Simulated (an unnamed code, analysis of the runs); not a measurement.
## (CH2)2 chain with direct metal-carbon ends, between Ag electrodes: current against bias, fitted and tested on a withheld row

System: (CH2)2 chain with direct metal-carbon ends, between Ag electrodes, 47 Ag, 2 C and 4 H in the cell. Electrodes: Ag; the apex atoms were set 5.001 Å apart; the free molecule is CC. Cell as run: a = 8.803, b = 8.803, c = 19.042 Å, angles 90.0, 90.0, 60.0°, 53 atoms.

Method: DFT PBE, plane waves, PAW; relaxation of a junction, electrodes held but for their tips; Landauer integrals over the computed T(E), interpolated linearly between its energies (unnamed code). The program's warnings: lead step over 25 meV and xc potential rough in thin density. In the first junction the transmission at the Fermi level is large, so states of the bridge and its contacts reach the Fermi level; how far they do hangs on a level alignment that a semilocal functional gives only roughly. The mesh of 4 × 4 points across the current is coarse: where the lead's channel count steps, T(E) can show bumps that belong to the mesh. A cell with an odd number of electrons ran without spin; a level of the scatterer near the Fermi level could split if spin were allowed.

Current from the zero-bias T(E). The two levels move by half the bias each and T(E) is held rigid.

Results; the value marked ? is withheld:

| bias (V) | current (μA) |
| --- | --- |
| 0 | 0.00 |
| 0.1 | 3.82 |
| 0.2 | 7.66 |
| 0.3 | 11.55 |
| 0.4 | 15.54 |
| 0.5 | 19.59 |
| 0.6 | 23.50 |
| 0.7 | 27.04 |
| 0.8 | ? |

Q: Fit the rows given and predict the current at bias = 0.8 V.

**Law.** With a transmission fixed at zero bias and a window split evenly, the current is odd in the bias: the first term is the conductance and the next ones follow the change of the transmission across the window. In symbols, I = c1 V + c3 V³ + c5 V⁵, with current in μA.

**Fit.** Least squares on 7 rows gives c1 = 37.8551, c3 = 9.0533 and c5 = -15.2175.

| bias (V) | computed | fit | computed − fit |
| --- | --- | --- | --- |
| 0.1 | 3.82 | 3.794 | 0.026 |
| 0.2 | 7.66 | 7.639 | 0.021 |
| 0.3 | 11.55 | 11.564 | -0.014 |
| 0.4 | 15.54 | 15.566 | -0.026 |
| 0.5 | 19.59 | 19.584 | 0.006 |
| 0.6 | 23.50 | 23.485 | 0.015 |
| 0.7 | 27.04 | 27.046 | -0.006 |

In this fit the linear term is a conductance of 0.489 G₀ (G₀ = 77.48 μS).

**Prediction.** At bias = 0.8 V the law predicts 29.933 μA. The computed value is 30.30 μA, 0.367 above the prediction (1.2 % of it). The row lies beyond the fitted rows, so this is an extrapolation. The miss is 20 times the rms residual of the fit, 0.018.

So the prediction fails: the law follows the fitted rows but not this one.

The run (unnamed code, SCF, transmission and DOS, PBE, Ag47H4C2, 53 atoms, k-mesh 4×4×1, cutoff 420 eV) took 2.5 min on 1 × NVIDIA GB200 (shared by up to 2 runs) with 16 threads of Arm Neoverse V2, shared host.

[Hosts, paths, dates, database ids (printed as entryN), source tags and the programs' standing remarks are cut or masked in the printed files.]
